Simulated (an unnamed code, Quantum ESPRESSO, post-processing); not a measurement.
# Ballistic transmission: C2 chain between two Pt chains, part 4 of 4

Wanted: the transmission near the Fermi level and the conductance of this junction: C2 chain between two Pt chains.

Quantum ESPRESSO 7.5; plane-wave DFT, PBE, GBRV ultrasoft pseudopotentials; cross-check by the unnamed code with PAW datasets.

So far. Step 3 (Transmission with pwcond.x): The run is unpolarised; a magnetic state was not tried, may lie lower and would change T. Step 3 (Transmission with pwcond.x): At no point does T exceed the number of channels.

## (5) Cross-check with the unnamed code

A second code with its own PAW datasets, on the same atoms.

Level of this step: plane-wave DFT, PBE, unnamed-code PAW (unnamed code).

input.yaml reads:

```yaml
crystal:
  lattice:
    - [7.5, 0.0, 0.0]
    - [0.0, 7.5, 0.0]
    - [0.0, 0.0, 36.0614]
  atoms:
    - { symbol: Pt, position: [0.5, 0.5, 0.0] }
    - { symbol: Pt, position: [0.5, 0.5, 0.0665531566] }
    - { symbol: Pt, position: [0.5, 0.5, 0.1331063131] }
    - { symbol: Pt, position: [0.5, 0.5, 0.1996594697] }
    - { symbol: Pt, position: [0.5, 0.5, 0.2662126262] }
    - { symbol: Pt, position: [0.5, 0.5, 0.3327657828] }
    - { symbol: Pt, position: [0.5, 0.5, 0.3993189394] }
    - { symbol: C, position: [0.5, 0.5, 0.4496691754] }
    - { symbol: C, position: [0.5, 0.5, 0.4837776681] }
    - { symbol: Pt, position: [0.5, 0.5, 0.5341279041] }
    - { symbol: Pt, position: [0.5, 0.5, 0.6006810606] }
    - { symbol: Pt, position: [0.5, 0.5, 0.6672342172] }
    - { symbol: Pt, position: [0.5, 0.5, 0.7337873738] }
    - { symbol: Pt, position: [0.5, 0.5, 0.8003405303] }
    - { symbol: Pt, position: [0.5, 0.5, 0.8668936869] }
    - { symbol: Pt, position: [0.5, 0.5, 0.9334468434] }
kpoints:
  mp_grid: { grid: [1, 1, 4] }
hamiltonian:
  xc: pbe
scf:
  occupations: { method: fermi_dirac, width: 0.1 }
  convergence: { dr2_threshold: 1.0e-08 }
output:
  transmission:
    leads: [[0, 1]]
    e_range: [-2.0, 2.0]
    de: 0.05
    kmesh: [1, 1]
    reduced_basis: true
  write_potential: true
  write_density: true
  volumetric_format: npy
```

The run is started by

```
> dft run input.yaml --threads 4 --pin off --max-ram 8192MiB --backend cpu --events-out ev --progress --plain --runs-dir out
```

Numbers of over 12 decimals in the logs are rounded to 6 here.

Output:

```text
Engine: dft, aarch64-unknown-linux-gnu
Pseudopotentials: kind: paw
Pseudopotential: Pt, paw, valence charge 18, recommended cutoff 420 eV (normal), Pt.paw
Pseudopotential: C, paw, valence charge 4, recommended cutoff 420 eV (normal), C.paw
Functional definition: PBE
  parameter kappa = 0.804
  parameter beta = 0.066725
  exchange = pbe_x(kappa = kappa, mu = beta*pi^2/3)
  correlation = pbe_c(beta = beta)
Crystal: 16 atoms, lattice volume = 2028.454 Å³
Basis set: ecut = 420 eV, 39721 PW (Γ)
Bands: 156, of which v1, the nominal top of the filled ones, is band 130 counted from 1 (129 counted from 0)
Symmetry: 16 space group operations
Space group: P4/mmm (ITA 123), of the structure as read, at distance tolerance 1.3e-4 Å
k-points: 3 of 4
Non-local potential: Pt, projectors of the file, l = 0: 3, l = 1: 2, l = 2: 2, l = 3: 1
Non-local potential: C, projectors of the file, l = 0: 2, l = 1: 2, l = 2: 1
PAW form: soft (Blöchl's): semilocal exchange-correlation on the pseudo side does not see the compensation charge
PAW one-centre angular grid: Pt, 590 points (default); XC on 64 Gauss nodes
PAW one-centre angular grid: C, 110 points (default); XC on 64 Gauss nodes
Initial density: superposition of atomic densities (neutral atoms: chi_scale 0, normalization atom), corrected by the library's trained network
Initial wavefunctions: pseudopotential atomic-orbital guess
Functional: x = pbe(κ = 0.804, μ = 0.219515), c = pbe(β = 0.066725)
SCF iter   1: F=—  HF=-175784.697287 eV  |F-HF|=—  |Δ(HF+E_count)|=         —  Δρ=6.50e-3  dr2=1.45e0  ethr=1.77e-3  ⟨swp⟩=6.7  Hψ=1774  notcnv=0  defer=3
preconditioner: auto → LDOS  [metal: Δε(μ)=0.087 eV  Ē_g=4.920 eV  σ=0.100 eV  W_gap=0.21  n_scr=258 (ndim 8)  ℏωp=10.0 eV  f_vac=0.705  D(μ)=23.21/eV (n_scr^D=104)  β→1.0]
SCF iter   2: F=—  HF=-175784.614415 eV  |F-HF|=—  |Δ(HF+E_count)|=   8.29e-2  Δρ=3.25e-3  dr2=2.64e-1  ethr=5.58e-4  ⟨swp⟩=3.0  Hψ=996  notcnv=0  defer=23
SCF iter   3: F=—  HF=-175784.608906 eV  |F-HF|=—  |Δ(HF+E_count)|=   5.51e-3  Δρ=1.05e-3  dr2=4.11e-2  ethr=1.02e-4  ⟨swp⟩=2.3  Hψ=781  notcnv=0  defer=23
SCF iter   4: F=—  HF=-175784.602644 eV  |F-HF|=—  |Δ(HF+E_count)|=   6.26e-3  Δρ=3.91e-4  dr2=6.11e-3  ethr=1.58e-5  ⟨swp⟩=2.0  Hψ=765  notcnv=0  defer=23
SCF iter   5: F=—  HF=-175784.601795 eV  |F-HF|=—  |Δ(HF+E_count)|=   8.50e-4  Δρ=1.40e-4  dr2=1.03e-3  ethr=2.35e-6  ⟨swp⟩=2.0  Hψ=664  notcnv=0  defer=23
SCF iter   6: F=—  HF=-175784.601780 eV  |F-HF|=—  |Δ(HF+E_count)|=   1.43e-5  Δρ=5.19e-5  dr2=1.25e-4  ethr=3.96e-7  ⟨swp⟩=1.7  Hψ=447  notcnv=0  defer=23
SCF iter   7: F=—  HF=-175784.601883 eV  |F-HF|=—  |Δ(HF+E_count)|=   1.03e-4  Δρ=1.70e-5  dr2=1.40e-5  ethr=4.81e-8  ⟨swp⟩=2.0  Hψ=658  notcnv=0  defer=23
SCF iter   8: F=—  HF=-175784.600777 eV  |F-HF|=—  |Δ(HF+E_count)|=   1.11e-3  Δρ=6.59e-6  dr2=2.00e-6  ethr=5.40e-9  ⟨swp⟩=2.0  Hψ=662  notcnv=0  defer=23
SCF iter   9: F=—  HF=-175784.600777 eV  |F-HF|=—  |Δ(HF+E_count)|=   8.25e-8  Δρ=2.37e-6  dr2=3.77e-7  ethr=7.71e-10  ⟨swp⟩=2.0  Hψ=664  notcnv=0  defer=23
SCF iter  10: F=—  HF=-175784.600777 eV  |F-HF|=—  |Δ(HF+E_count)|=   9.39e-8  Δρ=7.42e-7  dr2=2.81e-8  ethr=1.45e-10  ⟨swp⟩=2.0  Hψ=645  notcnv=0  defer=23
SCF iter  11: F=-175784.600777 eV  HF=-175784.600777 eV  |F-HF|=1.25e-9  |Δ(HF+E_count)|=   3.67e-9  Δρ=2.47e-7  dr2=2.13e-9  ethr=3.85e-12  ⟨swp⟩=11.3  Hψ=1261  notcnv=0
SCF 1 converged in 11 iterations: F = -175784.600777 eV  dr2 = 2.13e-9
  greatest PAW one-centre occupation: 1.000 electrons in one spin orbital (limit 2), on the Pt atom at site 9 (counted from 0), in its partial waves of l = 0
transmission: 45 of 270 steps passed
transmission: 90 of 270 steps passed
[...]
transmission: 270 of 270 steps passed
WARN: The output density's exchange-correlation potential varies sharply where the density is thin. Do not read a vacuum level from v_tot or v_xc, or from such a field of the output density. On a cell that repeats whose density bears no net charge and no dipole along the vacuum's axis use v_es (v_loc + v_h of the components); under efield.dipole_correction with no amplitude use v_es + v_field, which holds any externa [...]
SCF converged after 11 iterations
Free energy (F): -175784.600777 eV
Harris-Foulkes:  -175784.600777 eV  (|F-HF|=1.25e-9)
Internal energy: -175783.756671 eV  (E = F + TS)
E sigma→0 (E₀):  -175784.178724 eV
Entropy (-TS):   -0.844106 eV (-52.757 meV/atom)
Fermi energy:    -3.093990 eV
--- Per-component energies (eV) ---
  E_band       = -8171.186652
  E_kinetic    = 9078.495336
  E_local      = -76585.186242  (includes V_loc(G=0)·N_el)
  E_nonlocal   = 2882.592011
  E_hartree    = 32416.847524
  E_xc         = -3715.759069
  E_vxc        = -4292.803786  (∫ρ·V_xc dr)
  E_paw        = -132571.008124  (= ΣΔE_a)
  E_vpaw       = -4087.984679  (= ΣTr[D̂ρ^β])
  E_aug_tail   = 0.002686  (compensation charges beyond the density's cutoff)
  E_ewald      = -7289.740793
  E_smearing   = -0.844106  (= −TS)
  E_closure    = -0.000000  (closes the sum)
  Σ components = -175784.600777   (vs F -175784.600777, Δ=0.00e0)
--- Band table (eV) ---
  k-point 0: bands = [... 126 lower, -3.2105, -3.1781, -3.1368, -3.1368, -3.1074, -3.1074, -2.9879, -2.9354, ... 22 higher]
  k-point 1: bands = [... 126 lower, -3.3503, -3.3503, -3.2365, -3.1990, -2.9452, -2.9208, -2.9064, -2.9064, ... 22 higher]
  k-point 2: bands = [... 126 lower, -3.5199, -3.4808, -3.2723, -3.2045, -2.9386, -2.8835, -2.7867, -2.7222, ... 22 higher]
--- Transmission ---
  basis      : 497 plane waves across, 45 finite elements along
  points     : 1, standing for a mesh of 1 x 1
  energies   : 81 from -2.000000 to 2.000000 eV about the Fermi level, 0.050000 eV apart; the leads are filled to 0.000000 eV, and channels, transmission and decay are at 0.000000 eV
  crystal 0  : Pt1, at the sites [0, 1], period 2.4000 Å, over 33.60 Å; its Hamiltonian steps by up to 23.9 meV
    offset         : up to 0.0000 Å between an atom of the period and one for which it stands
    channels       : 4.000000e0 a spin
    conductance    : none, the energies end too early or step too widely for 300 K: set another output.transmission.e_range or a lower de, or, where they end at an eighth of basis.ecutwfc, a higher one
  junction   : crystal 0 to crystal 0, -0.50 to 33.16 Å
    transmission   : 2.270352e0 a spin
    error estimate : 2.515108e-5 a spin from the reduction of the transverse basis, at the most 8.335403e-4 at 0.800000 eV
    conductance    : none, the energies end too early or step too widely for 300 K: set another output.transmission.e_range or a lower de, or, where they end at an eighth of basis.ecutwfc, a higher one
```

It took 94 s on 4 threads of Arm Neoverse V1, shared host; peak memory 4.1 GiB; 5.9 min of CPU time.

This step gave:

```
free energy                                  : -175784.6008 eV
energy at zero smearing                      : -175784.1787 eV
smearing term TS                             : 0.8441 eV
Fermi energy                                 : -3.094 eV
symmetry operations                          : 16
transmission at the Fermi level, one spin    : 2.270
step of the lead's Hamiltonian over a period : 23.9 meV
```

Per spin. The transmission by energy, zero at the Fermi level:

energy (eV), transmission and a bar:
```
    -2.00       1.87 #########################
    -1.85       1.88 #########################
    -1.70       1.91 #########################
    -1.60       1.95 ##########################
    -1.45       2.01 ##########################
    -1.30       2.03 ###########################
    -1.15       2.06 ###########################
    -1.05       2.08 ###########################
    -0.90       2.09 ############################
    -0.75       2.09 ###########################
    -0.60       2.09 ############################
    -0.50       2.11 ############################
    -0.35       2.17 #############################
    -0.20       2.24 ##############################
    -0.05       2.27 ##############################
     0.00       2.27 ##############################
     0.05       2.26 ##############################
     0.20       2.26 ##############################
     0.35       2.22 #############################
     0.50       2.12 ############################
     0.60       2.10 ############################
     0.75       2.10 ############################
     0.90       0.08 
     1.05       0.07 
     1.15       0.07 
     1.30       0.06 
     1.45       0.06 
     1.60       0.06 
     1.70       0.05 
     1.85       0.05 
     2.00       0.05
```

Per spin. The open channels by energy, zero at the Fermi level:

| energy (eV) | open channels |
| --- | --- |
| -2.000 | 3 |
| -1.800 | 3 |
| -1.600 | 3 |
| -1.400 | 6 |
| -1.200 | 6 |
| -1.000 | 6 |
| -0.800 | 6 |
| -0.600 | 6 |
| -0.400 | 5 |
| -0.200 | 4 |
| 0.000 | 4 |
| 0.200 | 4 |
| 0.400 | 3 |
| 0.600 | 3 |
| 0.800 | 3 |
| 1.000 | 1 |
| 1.200 | 1 |
| 1.400 | 1 |
| 1.600 | 1 |
| 1.800 | 1 |
| 2.000 | 1 |

The unnamed code finds T = 2.27 against pwcond's 2.32.

## (6) All levels side by side

All levels:

| step | T at the Fermi level (per spin) | conductance (G0) | r.m.s. T(E) from the first | CPU time of the step (s) | peak memory (GiB) |
| --- | --- | --- | --- | --- | --- |
| unnamed code | 2.27 | - | 0 | 354.4 | 4.052 |
| pwcond | 2.32 | 2.32 | 0.2318 | - | - |
| pwcond, changed setting | 2.338 | 2.338 | 0.3166 | - | - |

Per spin. Transmission against energy, zero at the Fermi level:

| energy (eV) | unnamed code | pwcond | pwcond, changed setting |
| --- | --- | --- | --- |
| -2.00 | 1.87 | 1.89 | 1.37 |
| -1.80 | 1.89 | 1.88 | 1.92 |
| -1.60 | 1.95 | 1.95 | 1.96 |
| -1.40 | 2.02 | 2.05 | 2.06 |
| -1.20 | 2.05 | 2.07 | 2.10 |
| -1.00 | 2.08 | 2.10 | 1.93 |
| -0.90 | 2.09 | 2.10 | 2.15 |
| -0.70 | 2.09 | 2.06 | 2.11 |
| -0.50 | 2.11 | 1.92 | 2.15 |
| -0.30 | 2.20 | 2.17 | 2.16 |
| -0.10 | 2.27 | 2.31 | 2.31 |
| 0.00 | 2.27 | 2.32 | 2.34 |
| 0.10 | 2.25 | 2.30 | 2.31 |
| 0.30 | 2.27 | 2.31 | 2.26 |
| 0.50 | 2.12 | 2.11 | 2.16 |
| 0.70 | 2.09 | 2.09 | 2.10 |
| 0.90 | 0.0815 | 0.0794 | 1.96 |
| 1.00 | 0.0750 | 0.0732 | 0.0851 |
| 1.20 | 0.0660 | 0.0648 | 0.0756 |
| 1.40 | 0.0600 | 0.0592 | 0.0692 |
| 1.60 | 0.0556 | 0.0550 | 0.0644 |
| 1.80 | 0.0522 | 0.0516 | 0.0604 |
| 2.00 | 0.0493 | 0.0487 | 0.0570 |

## (7) Worked from the printed numbers

G = 2.32 × 77.48 µS = 180 µS a cell, a resistance of 5.56 kΩ.

## (8) What came out

* conductance from T at the Fermi level, a cell (G₀ = 2e²/h): 2.32 G₀
* lead channels per spin: 4.00
* the same conductance by the unnamed code: 2.27 G₀

In words: The junction conducts 2.32 G₀ a cell at the Fermi level (PBE, GBRV ultrasoft). At the Fermi level the junction passes 58 % of what the leads offer. At the Fermi level pwcond and the unnamed code differ by 2.2 %, a close match. Over -2 to 2 eV, T lies between 0.049 and 2.3 per spin. The geometry is as built, not relaxed, and the leads are short. The chain ran without spin polarisation; chains of d metals can be magnetic. Spin-orbit coupling is left out; depending on the atoms that carry the levels of interest, it can split and shift them by tenths of an eV to an eV or more.

[Logs are printed without paths, hosts, clocks, repeated set-up lines and the standing remarks that a program may print on its own settings, such as how far it seeks lower states.]

[Hosts, paths, dates, database ids (printed as entryN), source tags and the programs' standing remarks are cut or masked in the printed files.]

[Maps of the electrostatic potential energy from the unnamed code leave out the sawtooth potential of an applied field or a dipole correction, so their vacuum need not be flat; planar profiles and work functions include it.]
